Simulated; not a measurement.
**What do other settings change for random alloy of the tetragonal HfO2 with Si on Hf sites line, x = 0.0312 (96 atoms)?**

The cell holds 96 atoms: 31 Hf, 64 O and 1 Si. Cell: a = 10.132 Å, b = 10.132 Å, c = 10.437 Å, α = 90.0°, β = 90.0°, γ = 90.0°. It derives from HfO2 (tetragonal HfO2 with Si on Hf sites) and SiO2, repeated 2×2×2. Tetragonal HfO2 with Si on Hf sites: 96 atoms, 1 of 32 Hf sites given to Si at random, cell and internal coordinates interpolated linearly between the end members (Vegard's rule); not relaxed, displaced by a Gaussian of 0.02 Å. Lattice constants are starting values near those of PBE.

Geometry: as built.

Reference run: Kohn-Sham DFT, PBE, PAW (set soft_2), plane waves, cutoff 420 eV, Γ point, gaussian smearing of 0.05 eV.

| Quantity | Value |
| --- | --- |
| r.m.s. force component | 0.5161 eV/Å |
| pressure | 2.238 GPa |
| gap (highest filled to lowest empty level) | 2.432 eV |
| SCF cycles | 10 |
| time | 42 s on 4 threads of Arm Neoverse V2, shared host |

Q: Estimate how much each variant changes the results, and its time and memory.
- functional HSE06
- functional r2SCAN (500 eV)
- functional LDA
- functional PBE0
- functional PBEsol
- functional B3LYP
- basis.ecutwfc = "550 eV", scf.occupations.method = "methfessel_paxton" and scf.occupations.width = 0.005

Each row is set against the plane-wave reference (Kohn-Sham DFT, PBE, PAW (set soft_2), plane waves; r.m.s. force component 0.516 eV/Å). Energies are set beside the reference only for runs with its functional, potentials and electron count. Times are for 4 threads of Arm Neoverse V2, shared host. The reference's time includes grids, which some other runs skip.

```tsv
run	Δ force, r.m.s. (meV/Å)	share of r.m.s. force (%)	Δ energy (meV/atom)	Δ pressure (GPa)	Δ gap (eV)	cycles	time	host memory (GiB)
reference	-	-	-	-	-	10	42 s	2.1
functional HSE06	54.6	10.6	-	-6.19	1.41	20	12 min	5.7
functional r2SCAN (500 eV)	45.2	8.77	-	-5.92	0.502	10	71 s	3.8
functional LDA	67.1	13.0	-	-14.0	-0.0861	10	40 s	2.0
functional PBE0	56.2	10.9	-	-6.11	2.16	24	13 min	5.7
functional PBEsol	31.2	6.05	-	-7.66	-0.0226	10	40 s	2.1
functional B3LYP	57.8	11.2	-	0.0074	1.69	22	12 min	5.7
basis.ecutwfc = "550 eV", scf.occupations.method = "methfessel_paxton" and scf.occupations.width = 0.005	0.533	0.103	-4.45	6.0e-4	6.0e-4	10	52 s	2.9
```

Among the changes of functional, dispersion, potentials or spin set against this reference, functional LDA moves the forces most, by 67 meV/Å r.m.s. (13 %). The setting basis.ecutwfc = "550 eV", scf.occupations.method = "methfessel_paxton" and scf.occupations.width = 0.005 changes forces by 0.53 meV/Å r.m.s. The gap changes by +1.41 eV with HSE06. 

[Logs are printed without paths, hosts, clocks, repeated set-up lines and the standing remarks that a program may print on its own settings, such as how far it seeks lower states.]

[Hosts, paths, dates, database ids (printed as entryN), source tags and the programs' standing remarks are cut or masked in the printed files.]
